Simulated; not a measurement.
# Scatterers in a linear Pt chain, part 2 of 6

Aim: how strongly do single defects scatter electrons in this chain?

DFT LDA, plane waves, PAW; relaxation of a chain's period (the session's first sound run).

So far. Step 2 (Relaxing the period): The cell's length comes to 2.303 Å with no moment.

**3. The wire at its relaxed period**

This step: DFT LDA, plane waves, PAW; channels and complex bands of a perfect chain.

At the relaxed period the Bloch states of the perfect chain are found at each energy: those that move forward count the open channels, and those that decay describe how a disturbance dies away inside the wire itself. An energy step of 0.035 eV is under the 0.039 eV that the program asks for its thermal average at 300 K.

input.yaml

```yaml
crystal:
  lattice:
    - [7.5, 0.0, 0.0]
    - [0.0, 7.5, 0.0]
    - [0.0, 0.0, 2.3029311016]
  atoms:
    - { symbol: Pt, position: [0.5, 0.5, 0.0] }
kpoints:
  mp_grid: { grid: [1, 1, 35] }
scf:
  occupations: { method: fermi_dirac, width: 0.05 }
hamiltonian:
  xc: lda
output:
  transmission:
    e_range: [-2, 2]
    de: 0.035
    kmesh: [1, 1]
    reduced_basis: true
    leads: [[0, 0]]
```

Launch:

```bash
dft run input.yaml --threads 4 --pin off --max-ram 8192MiB --backend cpu --events-out ev --progress --plain --runs-dir out
```

Numbers of over 12 decimals in the logs are rounded to 6 here.

What it wrote:

```text
[...]
Crystal: 1 atoms, lattice volume = 129.540 Å³
Basis set: ecut = 420 eV, 2527 PW (Γ)
Bands: 13, of which v1, the nominal top of the filled ones, is band 9 counted from 1 (8 counted from 0)
Symmetry: 16 space group operations
[...]
k-points: 18 of 35
[...]
SCF iter   1: F=—  HF=-12241.638709 eV  |F-HF|=—  |Δ(HF+E_count)|=         —  Δρ=7.65e-3  dr2=3.05e-2  ethr=1.77e-3  ⟨swp⟩=6.1  Hψ=1377  notcnv=0
[...]
SCF iter   6: F=-12241.640582 eV  HF=-12241.640582 eV  |F-HF|=2.64e-10  |Δ(HF+E_count)|=   3.91e-8  Δρ=1.04e-6  dr2=1.68e-9  ethr=5.56e-10  ⟨swp⟩=4.4  Hψ=792  notcnv=0
SCF 1 converged in 6 iterations: F = -12241.640582 eV  dr2 = 1.68e-9
[...]
transmission: 3 of 18 steps passed
transmission: 6 of 18 steps passed
[...]
transmission: 18 of 18 steps passed
SCF converged after 6 iterations
Free energy (F): -12241.640582 eV
[...]
Internal energy: -12241.633937 eV  (E = F + TS)
E sigma→0 (E₀):  -12241.637260 eV
Entropy (-TS):   -0.006645 eV (-6.645 meV/atom)
Fermi energy:    -3.028577 eV
[...]
--- Band table (eV; the first three rows and the last of 18) ---
  k-point 0: bands = [... 5 lower, -5.0033, -4.7625, -4.7583, -1.9745, -1.9745, 0.4633, 0.4633, 2.8323]
  k-point 1: bands = [... 5 lower, -4.9862, -4.7534, -4.7492, -2.0839, -2.0839, 0.5510, 0.5510, 2.8546]
  k-point 2: bands = [... 5 lower, -4.9350, -4.7262, -4.7221, -2.3733, -2.3733, 0.7781, 0.7781, 2.9216]
  k-point 17: bands = [... 5 lower, -7.5557, -3.4873, -3.4864, -2.6241, 2.2444, 6.8797, 7.5805, 7.5805]
--- Transmission ---
  basis      : 497 plane waves across, 3 finite elements along
  points     : 1, standing for a mesh of 1 x 1
  filling    : by the input's occupations and mesh, since the crystals that have channels conduct as metals do. If one of these is a semiconductor, that mesh has misplaced its level
  energies   : 115 from -2.000000 to 1.990000 eV about the Fermi level, 0.035000 eV apart; the leads are filled to 0.000000 eV, and channels, transmission and decay are at -0.005000 eV
  crystal 0  : Pt1, at the sites [0, 0], period 2.3029 Å: whole cells are its period
    offset         : up to 0.0000 Å between an atom of the period and one for which it stands
    filled         : 18.5 meV under the level at which it is neutral
    channels       : 4.000000e0 a spin
    conductance    : 5.5098e14 S/m² at 300 K; may be off by some 0.0 % by where its bands' edges are placed, 0.0 % from the distance to neutral
```

The job ended after 3.5 s (4 threads of Intel Xeon 6975P-C (Granite Rapids), shared host; peak memory 0.51 GiB).

Numbers from this step:

```yaml
energy_at_zero_smearing: -12241.6373 eV
channels_at_the_energy_nearest_the_fermi_level_one_spin: 4
conductance_of_the_lead_as_this_run_defines_it: 4.000 G₀
band_gap: 0 eV
```

Open channels of the lead, one spin against energy, zero at the Fermi level:

energy (eV), open channels of the lead, one spin and a bar from the least value:
```
   -2.000       3.00 ############
   -1.790       4.00 ##################
   -1.615       6.00 ##############################
   -1.405       6.00 ##############################
   -1.195       6.00 ##############################
   -0.985       6.00 ##############################
   -0.810       6.00 ##############################
   -0.600       6.00 ##############################
   -0.390       4.00 ##################
   -0.215       4.00 ##################
   -0.005       4.00 ##################
    0.205       4.00 ##################
    0.415       3.00 ############
    0.590       3.00 ############
    0.800       3.00 ############
    1.010       3.00 ############
    1.185       1.00 
    1.395       1.00 
    1.605       1.00 
    1.815       1.00
```

The slowest values at each energy, most degenerate partners merged, listed up to 1.5 1/Å. Table of Im kz of the slowest decaying states by energy, zero at the Fermi level:

```
energy (eV)  decay 1 (Å⁻¹)  decay 2 (Å⁻¹)  decay 3 (Å⁻¹)  decay 4 (Å⁻¹)
     -2.000         0.0946          0.410          0.414           1.42
     -1.790          0.192          0.199           1.40           1.44
     -1.615           1.38           1.42              -              -
     -1.405           1.36           1.40              -              -
     -1.195           1.34           1.38              -              -
     -0.985           1.32           1.36              -              -
     -0.810           1.30           1.34           1.48              -
     -0.600           1.28           1.32           1.47              -
     -0.390          0.182          0.183           1.26           1.30
     -0.215          0.340          0.341           1.25           1.28
     -0.005          0.452          0.452           1.22           1.26
      0.205          0.533          0.533           1.20           1.24
      0.415         0.0177          0.596          0.596           1.18
      0.590          0.174          0.640          0.640           1.16
      0.800          0.254          0.685          0.685           1.14
      1.010          0.312          0.723          0.724           1.12
      1.185         0.0817          0.350          0.752          0.752
      1.395          0.127          0.389          0.782          0.782
      1.605          0.154          0.422          0.809          0.809
      1.815          0.172          0.450          0.833          0.833
```

By hand: the program gives 5.5098 × 10^14 S/m² over the cell's cross-section of 56.25 Å² = 5.625 × 10^-19 m², so one cell conducts 3.099 × 10^-4 S. Divided by G0 = 2e²/h = 7.748 × 10^-5 S this is 4.00 G0, a resistance of 3.23 kΩ.

At the computed energy nearest the Fermi level there are 4 channels a spin, and the thermal average gives 4.00 G₀.

**4. Relaxing the junction, k-mesh 1×1×3**

This step: DFT LDA, plane waves, PAW; relaxation of a junction in a chain, ends held.

System of this step: linear Pt chain, two Pt replaced by Hg, 3 periods apart. The cell holds 13 atoms: 11 Pt and 2 Hg. Its edges and angles: a = 7.500 Å, b = 7.500 Å, c = 29.794 Å, α = 90.0°, β = 90.0°, γ = 90.0°. Regions: held atoms, 8 atoms (8 Pt); free atoms, 5 atoms (3 Pt and 2 Hg). Vacuum lies along a and b. The structure's axis is c.

5 atoms at the defect are free to relax, while 8 stay where the perfect chain has them, so that the ends still repeat as a lead.

input.yaml

```yaml
crystal:
  lattice:
    - [7.5, 0.0, 0.0]
    - [0.0, 7.5, 0.0]
    - [0.0, 0.0, 29.7941043202]
  atoms:
    - { symbol: Pt, position: [0.5, 0.5, 0.0] }
    - { symbol: Pt, position: [0.5, 0.5, 0.077294859] }
    - { symbol: Pt, position: [0.5, 0.5, 0.154589719] }
    - { symbol: Pt, position: [0.5, 0.5, 0.231884578] }
    - { symbol: Pt, position: [0.5, 0.5, 0.309179437] }
    - { symbol: Hg, position: [0.5, 0.5, 0.385266004] }
    - { symbol: Pt, position: [0.5, 0.5, 0.46135257] }
    - { symbol: Pt, position: [0.5, 0.5, 0.53864743] }
    - { symbol: Hg, position: [0.5, 0.5, 0.614733996] }
    - { symbol: Pt, position: [0.5, 0.5, 0.690820563] }
    - { symbol: Pt, position: [0.5, 0.5, 0.768115422] }
    - { symbol: Pt, position: [0.5, 0.5, 0.845410281] }
    - { symbol: Pt, position: [0.5, 0.5, 0.922705141] }
kpoints:
  mp_grid: { grid: [1, 1, 3] }
scf:
  occupations: { method: fermi_dirac, width: 0.05 }
hamiltonian:
  xc: lda
relax:
  constraints: [{ sites: [0, 1, 2, 3, 9, 10, 11, 12] }]
  f_tol: 0.03
  max_steps: 40
```

What it wrote:

```text
Warning: crystal.symmetry: narrowed to the stabiliser of the relax constraints — unitary ops 16 → 8; lowered at sites 4, 9 (the operations that carried what is held of a site onto what its image site leaves free; the constrained walk keeps no symmetry that its constraints do not admit)
[...]
Crystal: 13 atoms, lattice volume = 1675.918 Å³
Basis set: ecut = 420 eV, 32787 PW (Γ)
Bands: 143, of which v1, the nominal top of the filled ones, is band 119 counted from 1 (118 counted from 0)
Symmetry: 8 space group operations
k-points: 2 of 3 (time reversal used)
[...]
SCF iter   1: F=—  HF=-161698.230590 eV  |F-HF|=—  |Δ(HF+E_count)|=         —  Δρ=1.20e-2  dr2=2.46e1  ethr=1.77e-3  ⟨swp⟩=7.5  Hψ=1045  notcnv=0  defer=10
[...]
SCF iter   9: F=-161697.979894 eV  HF=-161697.979896 eV  |F-HF|=2.03e-6  |Δ(HF+E_count)|=   4.42e-6  Δρ=1.15e-5  dr2=3.95e-6  ethr=9.45e-9  ⟨swp⟩=4.5  Hψ=896  notcnv=0
SCF 1 converged in 9 iterations: F = -161697.979894 eV  dr2 = 3.95e-6
[...]
relax step   1: F+E_penalty+E_count = -161697.97989406 eV  Δ(F+E_penalty+E_count) = +0.000e0 eV  max|allowed force component| = 4.300e0 eV/Å  Δτ_max = 0.0000 Å  (9 SCF iters, dr2 threshold 2.25e-5 eV, accepted)
[...]
SCF iter   1: F=—  HF=-161698.501122 eV  |F-HF|=—  |Δ(HF+E_count)|=         —  Δρ=1.35e-2  dr2=1.55e1  ethr=3.10e-3  ⟨swp⟩=6.0  Hψ=724  notcnv=0  defer=9
[...]
SCF iter  11: F=-161698.124243 eV  HF=-161698.124302 eV  |F-HF|=5.94e-5  |Δ(HF+E_count)|=   9.34e-6  Δρ=3.73e-5  dr2=6.84e-5  ethr=4.20e-8  ⟨swp⟩=3.0  Hψ=900  notcnv=0
SCF 2 converged in 11 iterations: F = -161698.124243 eV  dr2 = 6.84e-5
relax step   2: F+E_penalty+E_count = -161698.12424287 eV  Δ(F+E_penalty+E_count) = -1.443e-1 eV  max|allowed force component| = 4.252e0 eV/Å  Δτ_max = 0.1957 Å  (11 SCF iters, dr2 threshold 1.00e-4 eV, accepted)
[...]
SCF iter   7: F=-161698.401161 eV  HF=-161698.401237 eV  |F-HF|=7.69e-5  |Δ(HF+E_count)|=   3.89e-6  Δρ=4.28e-5  dr2=9.15e-5  ethr=4.20e-8  ⟨swp⟩=3.0  Hψ=992  notcnv=0
SCF 3 converged in 7 iterations: F = -161698.401161 eV  dr2 = 9.15e-5
relax step   3: F+E_penalty+E_count = -161698.40116051 eV  Δ(F+E_penalty+E_count) = -2.769e-1 eV  max|allowed force component| = 2.449e-1 eV/Å  Δτ_max = 0.0851 Å  (7 SCF iters, dr2 threshold 1.00e-4 eV, accepted)
[...]
relax step   4: F+E_penalty+E_count = -161698.40183827 eV  Δ(F+E_penalty+E_count) = -6.778e-4 eV  max|allowed force component| = 1.386e-2 eV/Å  Δτ_max = 0.0042 Å  (7 SCF iters, dr2 threshold 3.75e-6 eV, accepted)
[...]
SCF iter   5: F=-161698.401839 eV  HF=-161698.401840 eV  |F-HF|=7.60e-8  |Δ(HF+E_count)|=   2.63e-8  Δρ=1.16e-6  dr2=8.44e-8  ethr=4.20e-11  ⟨swp⟩=2.5  Hψ=940  notcnv=0
SCF 5 converged in 5 iterations: F = -161698.401839 eV  dr2 = 8.44e-8
relax step   5: F+E_penalty+E_count = -161698.40183949 eV  Δ(F+E_penalty+E_count) = -1.222e-6 eV  max|allowed force component| = 1.434e-2 eV/Å  Δτ_max = 0.0000 Å  (5 SCF iters, accepted)
SCF converged after 5 iterations
Free energy (F): -161698.401839 eV
[...]
Internal energy: -161698.203836 eV  (E = F + TS)
E sigma→0 (E₀):  -161698.302838 eV
Entropy (-TS):   -0.198003 eV (-15.231 meV/atom)
Fermi energy:    -2.749916 eV
[...]
--- Forces (eV/Å), atoms counted from 1 ---
  atom   1  Pt     0.00000000     0.00000000    -0.06083357
  atom   2  Pt     0.00000000     0.00000000     0.35793040
  atom   3  Pt    -0.00000000     0.00000000     0.26049221
  atom   4  Pt    -0.00000000     0.00000000    -3.65387985
  atom   5  Pt     0.00000000     0.00000000    -0.01434455
  atom   6  Hg    -0.00000000     0.00000000    -0.00871819
  atom   7  Pt    -0.00000000     0.00000000    -0.00399336
  atom   8  Pt     0.00000000     0.00000000    -0.00652144
  atom   9  Hg     0.00000000     0.00000000    -0.00129365
  atom  10  Pt    -0.00000000     0.00000000     3.03228605
  atom  11  Pt     0.00000000     0.00000000     0.68424904
  atom  12  Pt     0.00000000     0.00000000    -0.17871237
  atom  13  Pt    -0.00000000     0.00000000    -0.40662229
  max |Σ_I F_I| component: 3.85e-5 eV/Å
--- Relaxed structure (5 steps of the walk, 5 accepted, 0 SCFs on fresh bases) ---
  F+E_penalty+E_count = -161698.40183949 eV   max|allowed force component| = 1.434e-2 eV/Å
  atoms:
    - { symbol: Pt, position: [0.5, 0.5, 0.0] }
    - { symbol: Pt, position: [0.5, 0.5, 0.077294859] }
    - { symbol: Pt, position: [0.5, 0.5, 0.154590] }
    - { symbol: Pt, position: [0.5, 0.5, 0.231885] }
    - { symbol: Pt, position: [0.5, 0.5, 0.305327] }
    - { symbol: Hg, position: [0.5, 0.5, 0.383259] }
    - { symbol: Pt, position: [0.5, 0.5, 0.460980] }
    - { symbol: Pt, position: [0.5, 0.5, 0.535266] }
    - { symbol: Hg, position: [0.5, 0.5, 0.613040] }
    - { symbol: Pt, position: [0.5, 0.5, 0.690821] }
    - { symbol: Pt, position: [0.5, 0.5, 0.768115422] }
    - { symbol: Pt, position: [0.5, 0.5, 0.845410] }
    - { symbol: Pt, position: [0.5, 0.5, 0.922705141] }
```

Elapsed: 20 s, on 4 threads; peak memory 2.2 GiB; 76 s of CPU time.

Step by step:

```
step  energy less that of the first step (eV)  largest force component (eV/Å)
   1                                   0.0000                          4.2999
   2                                  -0.1443                          4.2516
   3                                  -0.4213                          0.2449
   4                                  -0.4219                          0.0139
   5                                  -0.4219                          0.0143
```

The atoms that moved most (Å):

```
atom     dx     dy      dz  length
 Pt5  0.000  0.000  -0.115   0.115
 Pt8  0.000  0.000  -0.101   0.101
 Hg6  0.000  0.000  -0.060   0.060
 Hg9  0.000  0.000  -0.050   0.050
 Pt7  0.000  0.000  -0.011   0.011
```

The relaxed structure:

```cif
data_structure
_symmetry_space_group_name_H-M 'P 1'
_symmetry_Int_Tables_number 1
_cell_length_a 7.5000
_cell_length_b 7.5000
_cell_length_c 29.7941
_cell_angle_alpha 90.000
_cell_angle_beta 90.000
_cell_angle_gamma 90.000
_cell_volume 1675.92
loop_
_atom_site_label
_atom_site_type_symbol
_atom_site_fract_x
_atom_site_fract_y
_atom_site_fract_z
_atom_site_occupancy
Pt1 Pt 0.50000 0.50000 0.00000 1
Pt2 Pt 0.50000 0.50000 0.07729 1
Pt3 Pt 0.50000 0.50000 0.15459 1
Pt4 Pt 0.50000 0.50000 0.23188 1
Pt5 Pt 0.50000 0.50000 0.30533 1
Hg6 Hg 0.50000 0.50000 0.38326 1
Pt7 Pt 0.50000 0.50000 0.46098 1
Pt8 Pt 0.50000 0.50000 0.53527 1
Hg9 Hg 0.50000 0.50000 0.61304 1
Pt10 Pt 0.50000 0.50000 0.69082 1
Pt11 Pt 0.50000 0.50000 0.76812 1
Pt12 Pt 0.50000 0.50000 0.84541 1
Pt13 Pt 0.50000 0.50000 0.92271 1
```

Numbers from this step:

```
energy at zero smearing : -161698.3028 eV
```

The largest force component on a free atom ends at 0.014 eV/Å, under the limit of 0.03. The first Hg ends nearest to Pt at 2.32 Å and Pt at 2.32 Å.

[end of part 2 of 6]

[Logs are printed without paths, hosts, clocks, repeated set-up lines and the standing remarks that a program may print on its own settings, such as how far it seeks lower states.]

[Hosts, paths, dates, database ids (printed as entryN), source tags and the programs' standing remarks are cut or masked in the printed files.]
